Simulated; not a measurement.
# How K(110) screens a field

Aim: image plane and induced charge of K(110).

Main program and level: unnamed code; plane-wave DFT, r2SCAN, built-in PAW.

**1. The structure**

The cell holds 9 atoms: 9 K. Its edges and angles: a = 4.529 Å, b = 4.529 Å, c = 47.585 Å, α = 90.0°, β = 90.0°, γ = 70.5°. Vacuum lies along c.

Structure file:

```cif
data_structure
_symmetry_space_group_name_H-M 'P 1'
_symmetry_Int_Tables_number 1
_cell_length_a 4.5293
_cell_length_b 4.5293
_cell_length_c 47.5853
_cell_angle_alpha 90.000
_cell_angle_beta 90.000
_cell_angle_gamma 70.529
_cell_volume 920.37
loop_
_atom_site_label
_atom_site_type_symbol
_atom_site_fract_x
_atom_site_fract_y
_atom_site_fract_z
_atom_site_occupancy
K1 K 0.00000 0.00000 0.18913 1
K2 K 0.50000 0.50000 0.26685 1
K3 K 0.00000 0.00000 0.34457 1
K4 K 0.50000 0.50000 0.42228 1
K5 K 0.00000 0.00000 0.50000 1
K6 K 0.50000 0.50000 0.57772 1
K7 K 0.00000 0.00000 0.65543 1
K8 K 0.50000 0.50000 0.73315 1
K9 K 0.00000 0.00000 0.81087 1
```

**2. Atoms held, field 0**

A sawtooth potential applies the field, turning back in the middle of the vacuum. With the dipole correction the typed value is the field outside the slab. The induced dipole is small, so the SCF threshold is tight.

Input file input.yaml:

```yaml
crystal:
  lattice:
    - [3.6981684656, -2.615, 0.0]
    - [3.6981684656, 2.615, 0.0]
    - [0.0, 0.0, 47.5853477248]
  atoms:
    - { symbol: K, position: [0.0, 0.0, 0.1891338496] }
    - { symbol: K, position: [0.5, 0.5, 0.2668503872] }
    - { symbol: K, position: [0.0, 0.0, 0.3445669248] }
    - { symbol: K, position: [0.5, 0.5, 0.4222834624] }
    - { symbol: K, position: [0.0, 0.0, 0.5] }
    - { symbol: K, position: [0.5, 0.5, 0.5777165376] }
    - { symbol: K, position: [0.0, 0.0, 0.6554330752] }
    - { symbol: K, position: [0.5, 0.5, 0.7331496128] }
    - { symbol: K, position: [0.0, 0.0, 0.8108661504] }
kpoints:
  mp_grid: { grid: [12, 12, 1] }
hamiltonian:
  xc: r2scan
scf:
  occupations: { method: fermi_dirac, width: 0.1 }
  convergence: { dr2_threshold: 1.0e-10 }
efield:
  axis: 3
  dipole_correction: true
  ramp_position: 0.97
  ramp_width: 0.06
  amplitude: 0
output:
  forces: true
  write_potential: true
  write_density: true
  volumetric_format: npy
```

On the command line:

```
> dft run input.yaml --threads 4 --pin off --max-ram 6144MiB --backend cpu --events-out ev --progress --plain --runs-dir out
```

Numbers of over 12 decimals in the logs are rounded to 6 here.

The program printed:

```text
Engine: dft, aarch64-unknown-linux-gnu
Pseudopotentials: kind: paw
Pseudopotential: K, paw, valence charge 9, recommended cutoff 500 eV (meta_gga), K.paw
Functional definition: r2SCAN
  parameter k0 = 0.174
  parameter k1 = 0.065
  parameter a1 = 4.9479
  exchange = r2scan_x(k0 = k0, k1 = k1, a1 = a1)
  correlation = r2scan_c
Crystal: 9 atoms, lattice volume = 920.368 Å³
Basis set: ecut = 500 eV, 23457 PW (Γ), exchange–correlation on 144×144×1440 points (64 copies of the dense FFT grid, shifted against one another)
Bands: 50, of which v1, the nominal top of the filled ones, is band 41 counted from 1 (40 counted from 0)
Symmetry: 4 space group operations
k-points: 43 of 144
Non-local potential: K, projectors of the file, l = 0: 3, l = 1: 2, l = 2: 2
PAW form: soft (Blöchl's): semilocal exchange-correlation on the pseudo side does not see the compensation charge
PAW frozen core: K, regenerated for the run's functional (the file was generated under x = pbe(κ = 0.804, μ = 0.219515), c = pbe(β = 0.066725))
PAW one-centre angular grid: K, 302 points (default); XC on 160 Gauss nodes
Initial density: superposition of atomic densities (neutral atoms: chi_scale 0, normalization atom), corrected by the library's trained network
Initial wavefunctions: pseudopotential atomic-orbital guess
Functional: x = r2scan, c = r2scan; τ floored in thin density (d = 2e-4 eV/Å³)
SCF iter   1: F=—  HF=-13882.097271 eV  |F-HF|=—  |Δ(HF+E_count)|=         —  Δρ=1.94e-3  dr2=4.53e-1  dr2_τ=1.35e-3  ethr=1.77e-3  p=0.000 e·Å  D=4.43e-14 V/Å  ΔV_dip=-0.00 eV  dr2_dipole=4.92e-8  V_vac-E_F(+/−)=2.55/2.55 eV  ⟨swp⟩=16.0  Hψ=11501  notcnv=0
efield: sawtooth ramp at fractional position 0.9700 (set: `efield.ramp_position`, or a place that a band, a saddle search or an elastic batch's reference lends), width 0.0600; the density the first Hamiltonian is built on has a dipole p = 0.000 e·Å; the dipole correction subtracts the counter field D = 4.43e-14 V/Å, which shifts the + side's vacuum level by -0.00 eV against the − side's; the planar-averaged density in the ramp window peaks in size at 2.5e-5 e/Å³
preconditioner: auto → LDOS  [metal: Δε(μ)=0.026 eV  Ē_g=2.003 eV  σ=0.100 eV  W_gap=0.06  n_scr=112 (ndim 8)  ℏωp=3.7 eV  f_vac=0.284  D(μ)=6.58/eV (n_scr^D=16)  β→1.0]
SCF iter   2: F=—  HF=-13882.095048 eV  |F-HF|=—  |Δ(HF+E_count)|=   2.22e-3  Δρ=4.93e-4  dr2=2.65e-3  dr2_τ=5.21e-4  ethr=5.60e-4  p=0.000 e·Å  D=1.98e-6 V/Å  ΔV_dip=-0.00 eV  dr2_dipole=2.29e-8  V_vac-E_F(+/−)=2.36/2.36 eV  ⟨swp⟩=2.4  Hψ=2763  notcnv=0
SCF iter   3: F=—  HF=-13882.095940 eV  |F-HF|=—  |Δ(HF+E_count)|=   8.92e-4  Δρ=2.38e-4  dr2=8.28e-4  dr2_τ=9.72e-5  ethr=3.27e-6  p=-0.000 e·Å  D=-6.02e-8 V/Å  ΔV_dip=0.00 eV  dr2_dipole=7.12e-10  V_vac-E_F(+/−)=2.38/2.38 eV  ⟨swp⟩=2.5  Hψ=4153  notcnv=0
SCF iter   4: F=—  HF=-13882.095915 eV  |F-HF|=—  |Δ(HF+E_count)|=   2.53e-5  Δρ=5.49e-5  dr2=1.42e-4  dr2_τ=2.32e-6  ethr=1.02e-6  p=0.000 e·Å  D=1.04e-7 V/Å  ΔV_dip=-0.00 eV  dr2_dipole=1.07e-12  V_vac-E_F(+/−)=2.38/2.38 eV  ⟨swp⟩=2.0  Hψ=3448  notcnv=0
SCF iter   5: F=—  HF=-13882.095953 eV  |F-HF|=—  |Δ(HF+E_count)|=   3.82e-5  Δρ=3.40e-5  dr2=5.12e-5  dr2_τ=1.51e-6  ethr=1.75e-7  p=-0.000 e·Å  D=-2.95e-8 V/Å  ΔV_dip=0.00 eV  dr2_dipole=1.43e-11  V_vac-E_F(+/−)=2.39/2.39 eV  ⟨swp⟩=2.1  Hψ=3661  notcnv=0
SCF iter   6: F=—  HF=-13882.095952 eV  |F-HF|=—  |Δ(HF+E_count)|=   1.22e-6  Δρ=7.03e-6  dr2=7.97e-6  dr2_τ=1.29e-8  ethr=6.33e-8  p=-0.000 e·Å  D=-1.25e-8 V/Å  ΔV_dip=0.00 eV  dr2_dipole=6.72e-13  V_vac-E_F(+/−)=2.39/2.39 eV  ⟨swp⟩=2.0  Hψ=2267  notcnv=0
SCF iter   7: F=—  HF=-13882.095955 eV  |F-HF|=—  |Δ(HF+E_count)|=   2.51e-6  Δρ=2.21e-6  dr2=6.17e-7  dr2_τ=2.51e-9  ethr=9.84e-9  p=-0.000 e·Å  D=-1.48e-8 V/Å  ΔV_dip=0.00 eV  dr2_dipole=2.30e-12  V_vac-E_F(+/−)=2.39/2.39 eV  ⟨swp⟩=1.9  Hψ=2334  notcnv=0
SCF iter   8: F=—  HF=-13882.096138 eV  |F-HF|=—  |Δ(HF+E_count)|=   1.83e-4  Δρ=9.82e-7  dr2=6.72e-8  dr2_τ=6.45e-10  ethr=7.62e-10  p=-0.000 e·Å  D=-9.97e-9 V/Å  ΔV_dip=0.00 eV  dr2_dipole=5.41e-13  V_vac-E_F(+/−)=2.39/2.39 eV  ⟨swp⟩=2.1  Hψ=2435  notcnv=0
SCF iter   9: F=—  HF=-13882.096138 eV  |F-HF|=—  |Δ(HF+E_count)|=   1.90e-9  Δρ=3.35e-7  dr2=2.64e-9  dr2_τ=1.12e-10  ethr=8.30e-11  p=-0.000 e·Å  D=-2.31e-9 V/Å  ΔV_dip=0.00 eV  dr2_dipole=2.79e-13  V_vac-E_F(+/−)=2.39/2.39 eV  ⟨swp⟩=2.7  Hψ=3495  notcnv=0
SCF iter  10: F=—  HF=-13882.096138 eV  |F-HF|=—  |Δ(HF+E_count)|=  1.67e-10  Δρ=7.60e-8  dr2=3.61e-10  dr2_τ=2.61e-12  ethr=3.26e-12  p=-0.000 e·Å  D=-1.09e-9 V/Å  ΔV_dip=0.00 eV  dr2_dipole=4.37e-14  V_vac-E_F(+/−)=2.39/2.39 eV  ⟨swp⟩=2.5  Hψ=4005  notcnv=0
SCF iter  11: F=-13882.096138 eV  HF=-13882.096138 eV  |F-HF|=1.46e-11  |Δ(HF+E_count)|=  9.09e-11  Δρ=2.59e-8  dr2=2.23e-11  dr2_τ=5.24e-13  ethr=1.00e-12  p=-0.000 e·Å  D=-4.57e-10 V/Å  ΔV_dip=0.00 eV  dr2_dipole=1.50e-14  V_vac-E_F(+/−)=2.39/2.39 eV  ⟨swp⟩=13.2  Hψ=11884  notcnv=0
SCF 1 converged in 11 iterations: F = -13882.096138 eV  dr2 = 2.23e-11
  greatest PAW one-centre occupation: 0.990 electrons in one spin orbital (limit 2), on the K atom at site 8 (counted from 0), in its partial waves of l = 0
WARN: The output density's exchange-correlation potential varies sharply where the density is thin. Do not read a vacuum level from v_tot or v_xc, or from such a field of the output density. On a cell that repeats whose density bears no net charge and no dipole along the vacuum's axis use v_es (v_loc + v_h of the components); under efield.dipole_correction with no amplitude use v_es + v_field, which holds any externa [...]
SCF converged after 11 iterations
Free energy (F): -13882.096138 eV
Harris-Foulkes:  -13882.096138 eV  (|F-HF|=1.46e-11)
Internal energy: -13881.875313 eV  (E = F + TS)
E sigma→0 (E₀):  -13881.985726 eV
Entropy (-TS):   -0.220824 eV (-24.536 meV/atom)
Fermi energy:    0.672474 eV
Dipole field:    D = -0.000000 V/Å  (p = -0.000000 e·Å, saw-weighted, corrected)
Work function:   Φ+ = 2.3867 eV   Φ− = 2.3867 eV
Levels:          The Fermi level and band energies are counted from a zero that moves with the ramp; work functions are not
--- Per-component energies (eV) ---
  E_band       = -1439.119716
  E_kinetic    = 2270.438664
  E_local      = -29248.165866  (includes V_loc(G=0)·N_el)
  E_nonlocal   = 115.225999
  E_hartree    = 13602.960386
  E_xc         = -1190.237987
  E_vxc        = -1656.372756  (∫ρ·V_xc dr)
  E_paw        = -7091.173310  (= ΣΔE_a)
  E_vpaw       = -226.691921  (= ΣTr[D̂ρ^β])
  E_aug_tail   = -0.000019  (compensation charges beyond the density's cutoff)
  E_vtau       = 100.525671  (kinetic-family band-sum trace: ∫τ·v_τ [+ j·A + Jᵃ·Aᵃ] dr)
  E_efield     = 0.000000  (sawtooth field / dipole correction)
  E_vefield    = 0.000000  (∫n·V_field dr)
  E_ewald      = 7660.842485
  E_core_change = -1.765666  (= ΣΔE_core)
  E_smearing   = -0.220824  (= −TS)
  E_closure    = -0.000000  (closes the sum)
  Σ components = -13882.096138   (vs F -13882.096138, Δ=0.00e0)
--- Forces (eV/Å), atoms counted from 1 ---
  atom   1  K      0.00000000    -0.00000000    -0.01525547
  atom   2  K      0.00000000    -0.00000000    -0.01581370
  atom   3  K      0.00000000    -0.00000000    -0.00038246
  atom   4  K      0.00000000    -0.00000000    -0.00051822
  atom   5  K      0.00000000    -0.00000000    -0.00000003
  atom   6  K      0.00000000     0.00000000     0.00051822
  atom   7  K      0.00000000     0.00000000     0.00038247
  atom   8  K      0.00000000     0.00000000     0.01581365
  atom   9  K      0.00000000     0.00000000     0.01525543
  max |Σ_I F_I| component: 1.03e-7 eV/Å
--- Band table (eV; the first three rows and the last of 43) ---
  k-point 0: bands = [... 37 lower, -1.5347, -1.3696, -1.1373, -0.8411, -0.4870, -0.0854, 0.3496, 0.8012, ... 5 higher]
  k-point 1: bands = [... 37 lower, -1.4647, -1.3004, -1.0691, -0.7740, -0.4214, -0.0213, 0.4119, 0.8613, ... 5 higher]
  k-point 2: bands = [... 37 lower, -1.2571, -1.0951, -0.8669, -0.5756, -0.2273, 0.1680, 0.5954, 1.0371, ... 5 higher]
  k-point 42: bands = [... 37 lower, 1.3482, 1.3754, 1.3975, 1.4797, 1.5341, 1.6008, 1.7427, 1.7592, ... 5 higher]
```

The job ended after 2.3 min (4 threads of Arm Neoverse V1, shared host; peak memory 3.8 GiB).

Numbers from this step:

```
energy at zero smearing   : -13881.9857 eV
work function, upper face : 2.387 eV
dipole along the normal   : -3.92e-7 e·Å
```

Running mean over 3.698 Å of the planar mean; the ramp of the sawtooth is left out. The electron's electrostatic potential energy less the Fermi level by z:

| z (Å) | electron's electrostatic potential energy less the Fermi level (eV) |
| --- | --- |
| 4 | 2.37 |
| 5 | 2.30 |
| 6 | 2.03 |
| 7 | 0.854 |
| 8 | -0.666 |
| 9 | -0.877 |
| 10 | -0.786 |
| 11 | -0.730 |
| 12 | -0.726 |
| 13 | -0.734 |
| 14 | -0.733 |
| 15 | -0.732 |
| 16 | -0.733 |
| 17 | -0.734 |
| 18 | -0.734 |
| 19 | -0.735 |
| 20 | -0.736 |
| 21 | -0.737 |
| 22 | -0.737 |
| 23 | -0.737 |
| 24 | -0.737 |
| 25 | -0.737 |
| 26 | -0.737 |
| 27 | -0.737 |
| 28 | -0.736 |
| 29 | -0.734 |
| 30 | -0.734 |
| 31 | -0.734 |
| 32 | -0.733 |
| 33 | -0.732 |
| 34 | -0.734 |
| 35 | -0.731 |
| 36 | -0.724 |
| 37 | -0.745 |
| 38 | -0.829 |
| 39 | -0.864 |
| 40 | -0.226 |
| 41 | 1.55 |
| 42 | 2.19 |
| 43 | 2.34 |

The work function of the upper face is 2.39 eV.

**3. Atoms held, field 0.03 V/Å**

input.yaml: that of step 2 with these lines changed.

```diff
@@ -27,3 +27,3 @@
   ramp_width: 0.06
-  amplitude: 0
+  amplitude: 0.03
 output:
```

The program printed:

```text
[...]
Crystal: 9 atoms, lattice volume = 920.368 Å³
Basis set: ecut = 500 eV, 23457 PW (Γ), exchange–correlation on 144×144×1440 points (64 copies of the dense FFT grid, shifted against one another)
Bands: 50, of which v1, the nominal top of the filled ones, is band 41 counted from 1 (40 counted from 0)
Symmetry: 4 space group operations
k-points: 43 of 144
[...]
k-point 0: bands = [... 37 lower, -1.5349, -1.3698, -1.1375, -0.8412, -0.4872, -0.0856, 0.3494, 0.8009, ... 5 higher]
  k-point 1: bands = [... 37 lower, -1.4649, -1.3006, -1.0693, -0.7742, -0.4216, -0.0215, 0.4117, 0.8611, ... 5 higher]
  k-point 2: bands = [... 37 lower, -1.2573, -1.0953, -0.8671, -0.5758, -0.2275, 0.1678, 0.5952, 1.0369, ... 5 higher]
  k-point 42: bands = [... 37 lower, 1.3480, 1.3752, 1.3973, 1.4796, 1.5339, 1.6006, 1.7425, 1.7591, ... 5 higher]
[key lines of the parts left out:]
SCF converged after 14 iterations
Free energy (F): -13882.097842 eV
Fermi energy:    0.672286 eV
Dipole field:    D = 0.022336 V/Å  (p = 0.113605 e·Å, saw-weighted, corrected)
```

Elapsed: 2.6 min, on 4 threads; peak memory 3.8 GiB.

The dipole is 0.114 e·Å.

**4. Atoms held, field -0.03 V/Å**

input.yaml: that of step 3 with these lines changed.

```diff
@@ -27,3 +27,3 @@
   ramp_width: 0.06
-  amplitude: 0.03
+  amplitude: -0.03
 output:
```

The program printed:

```text
[...]
Crystal: 9 atoms, lattice volume = 920.368 Å³
Basis set: ecut = 500 eV, 23457 PW (Γ), exchange–correlation on 144×144×1440 points (64 copies of the dense FFT grid, shifted against one another)
Bands: 50, of which v1, the nominal top of the filled ones, is band 41 counted from 1 (40 counted from 0)
Symmetry: 4 space group operations
k-points: 43 of 144
[...]
k-point 0: bands = [... 37 lower, -1.5349, -1.3698, -1.1375, -0.8412, -0.4872, -0.0856, 0.3494, 0.8009, ... 5 higher]
  k-point 1: bands = [... 37 lower, -1.4649, -1.3006, -1.0693, -0.7742, -0.4216, -0.0215, 0.4117, 0.8611, ... 5 higher]
  k-point 2: bands = [... 37 lower, -1.2573, -1.0953, -0.8671, -0.5758, -0.2275, 0.1678, 0.5952, 1.0369, ... 5 higher]
  k-point 42: bands = [... 37 lower, 1.3480, 1.3752, 1.3973, 1.4796, 1.5339, 1.6006, 1.7425, 1.7591, ... 5 higher]
[key lines of the parts left out:]
SCF converged after 14 iterations
Free energy (F): -13882.097842 eV
Fermi energy:    0.672286 eV
Dipole field:    D = -0.022336 V/Å  (p = -0.113605 e·Å, saw-weighted, corrected)
```

It took 2.7 min on 4 threads; peak memory 3.8 GiB; 11 min of CPU time.

The dipole is -0.114 e·Å.

**5. Single point, field 0.1 V/Å**

input.yaml: that of step 4 with these lines changed.

```diff
@@ -27,3 +27,3 @@
   ramp_width: 0.06
-  amplitude: -0.03
+  amplitude: 0.1
 output:
```

The program printed:

```text
[...]
Crystal: 9 atoms, lattice volume = 920.368 Å³
Basis set: ecut = 500 eV, 23457 PW (Γ), exchange–correlation on 144×144×1440 points (64 copies of the dense FFT grid, shifted against one another)
Bands: 50, of which v1, the nominal top of the filled ones, is band 41 counted from 1 (40 counted from 0)
Symmetry: 4 space group operations
k-points: 43 of 144
[...]
k-point 0: bands = [... 37 lower, -1.5368, -1.3717, -1.1394, -0.8431, -0.4891, -0.0875, 0.3473, 0.7984, ... 5 higher]
  k-point 1: bands = [... 37 lower, -1.4668, -1.3025, -1.0711, -0.7761, -0.4234, -0.0234, 0.4096, 0.8585, ... 5 higher]
  k-point 2: bands = [... 37 lower, -1.2592, -1.0972, -0.8690, -0.5776, -0.2293, 0.1659, 0.5930, 1.0342, ... 5 higher]
  k-point 42: bands = [... 37 lower, 1.3461, 1.3733, 1.3954, 1.4776, 1.5320, 1.5987, 1.7407, 1.7572, ... 5 higher]
[key lines of the parts left out:]
SCF converged after 17 iterations
Free energy (F): -13882.115076 eV
Fermi energy:    0.670348 eV
Dipole field:    D = 0.074478 V/Å  (p = 0.378814 e·Å, saw-weighted, corrected)
```

It took 4.2 min on 4 threads; peak memory 3.8 GiB.

The dipole is 0.379 e·Å.

**6. Atoms held, field -0.1 V/Å**

input.yaml: that of step 5 with these lines changed.

```diff
@@ -27,3 +27,3 @@
   ramp_width: 0.06
-  amplitude: 0.1
+  amplitude: -0.1
 output:
```

The program printed:

```text
[...]
Crystal: 9 atoms, lattice volume = 920.368 Å³
Basis set: ecut = 500 eV, 23457 PW (Γ), exchange–correlation on 144×144×1440 points (64 copies of the dense FFT grid, shifted against one another)
Bands: 50, of which v1, the nominal top of the filled ones, is band 41 counted from 1 (40 counted from 0)
Symmetry: 4 space group operations
k-points: 43 of 144
[...]
k-point 0: bands = [... 37 lower, -1.5368, -1.3717, -1.1394, -0.8431, -0.4891, -0.0875, 0.3473, 0.7984, ... 5 higher]
  k-point 1: bands = [... 37 lower, -1.4668, -1.3025, -1.0711, -0.7761, -0.4234, -0.0234, 0.4096, 0.8585, ... 5 higher]
  k-point 2: bands = [... 37 lower, -1.2592, -1.0972, -0.8690, -0.5776, -0.2293, 0.1658, 0.5930, 1.0342, ... 5 higher]
  k-point 42: bands = [... 37 lower, 1.3461, 1.3733, 1.3954, 1.4776, 1.5320, 1.5987, 1.7407, 1.7572, ... 5 higher]
[key lines of the parts left out:]
SCF converged after 18 iterations
Free energy (F): -13882.115076 eV
Fermi energy:    0.670346 eV
Dipole field:    D = -0.074479 V/Å  (p = -0.378818 e·Å, saw-weighted, corrected)
```

Run time: 4.3 min. Hardware: 4 threads; peak memory 3.8 GiB; 17 min of CPU time.

The dipole is -0.379 e·Å.

**7. Atoms held, field 0.15 V/Å**

input.yaml: that of step 6 with these lines changed.

```diff
@@ -27,3 +27,3 @@
   ramp_width: 0.06
-  amplitude: -0.1
+  amplitude: 0.15
 output:
@@ -33 +33,2 @@
   volumetric_format: npy
+  elf: true
```

The program printed:

```text
[...]
Crystal: 9 atoms, lattice volume = 920.368 Å³
Basis set: ecut = 500 eV, 23457 PW (Γ), exchange–correlation on 144×144×1440 points (64 copies of the dense FFT grid, shifted against one another)
Bands: 50, of which v1, the nominal top of the filled ones, is band 41 counted from 1 (40 counted from 0)
Symmetry: 4 space group operations
k-points: 43 of 144
[...]
k-point 0: bands = [... 37 lower, -1.5395, -1.3743, -1.1420, -0.8456, -0.4916, -0.0901, 0.3443, 0.7948, ... 14 higher]
  k-point 1: bands = [... 37 lower, -1.4695, -1.3051, -1.0737, -0.7786, -0.4260, -0.0261, 0.4066, 0.8549, ... 14 higher]
  k-point 2: bands = [... 37 lower, -1.2618, -1.0998, -0.8715, -0.5802, -0.2319, 0.1632, 0.5901, 1.0306, ... 14 higher]
  k-point 42: bands = [... 37 lower, 1.3434, 1.3706, 1.3927, 1.4750, 1.5293, 1.5960, 1.7380, 1.7545, ... 14 higher]
[key lines of the parts left out:]
SCF converged after 23 iterations
Free energy (F): -13882.138756 eV
Fermi energy:    0.667653 eV
Dipole field:    D = 0.111758 V/Å  (p = 0.568433 e·Å, saw-weighted, corrected)
```

Elapsed: 9.5 min, on 4 threads; peak memory 4.2 GiB.

Running mean over 3.698 Å of the planar mean, with the applied field; the ramp of the sawtooth is left out. Electron's electrostatic potential energy less the Fermi level against z:

z (Å), electron's electrostatic potential energy less the Fermi level (eV) and a bar from the least value:
```
        4       2.07 #########################
        5       2.13 ##########################
        6       1.96 #########################
        7       0.85 ###############
        8      -0.65 ##
        9      -0.87 
       10      -0.79 #
       11      -0.73 #
       12      -0.73 #
       13      -0.73 #
       14      -0.73 #
       15      -0.73 #
       16      -0.73 #
       17      -0.73 #
       18      -0.73 #
       19      -0.73 #
       20      -0.74 #
       21      -0.74 #
       22      -0.74 #
       23      -0.74 #
       24      -0.74 #
       25      -0.74 #
       26      -0.74 #
       27      -0.74 #
       28      -0.74 #
       29      -0.73 #
       30      -0.73 #
       31      -0.73 #
       32      -0.73 #
       33      -0.73 #
       34      -0.73 #
       35      -0.73 #
       36      -0.72 #
       37      -0.74 #
       38      -0.83 
       39      -0.88 
       40      -0.23 ######
       41       1.59 #####################
       42       2.32 ############################
       43       2.60 ##############################
```

The dipole is 0.568 e·Å.

(Continued in part 2 of 2.)

[Logs are printed without paths, hosts, clocks, repeated set-up lines and the standing remarks that a program may print on its own settings, such as how far it seeks lower states.]

[Hosts, paths, dates, database ids (printed as entryN), source tags and the programs' standing remarks are cut or masked in the printed files.]

[Maps of the electrostatic potential energy from the program leave out the sawtooth potential of an applied field or a dipole correction, so their vacuum need not be flat; planar profiles and work functions include it.]
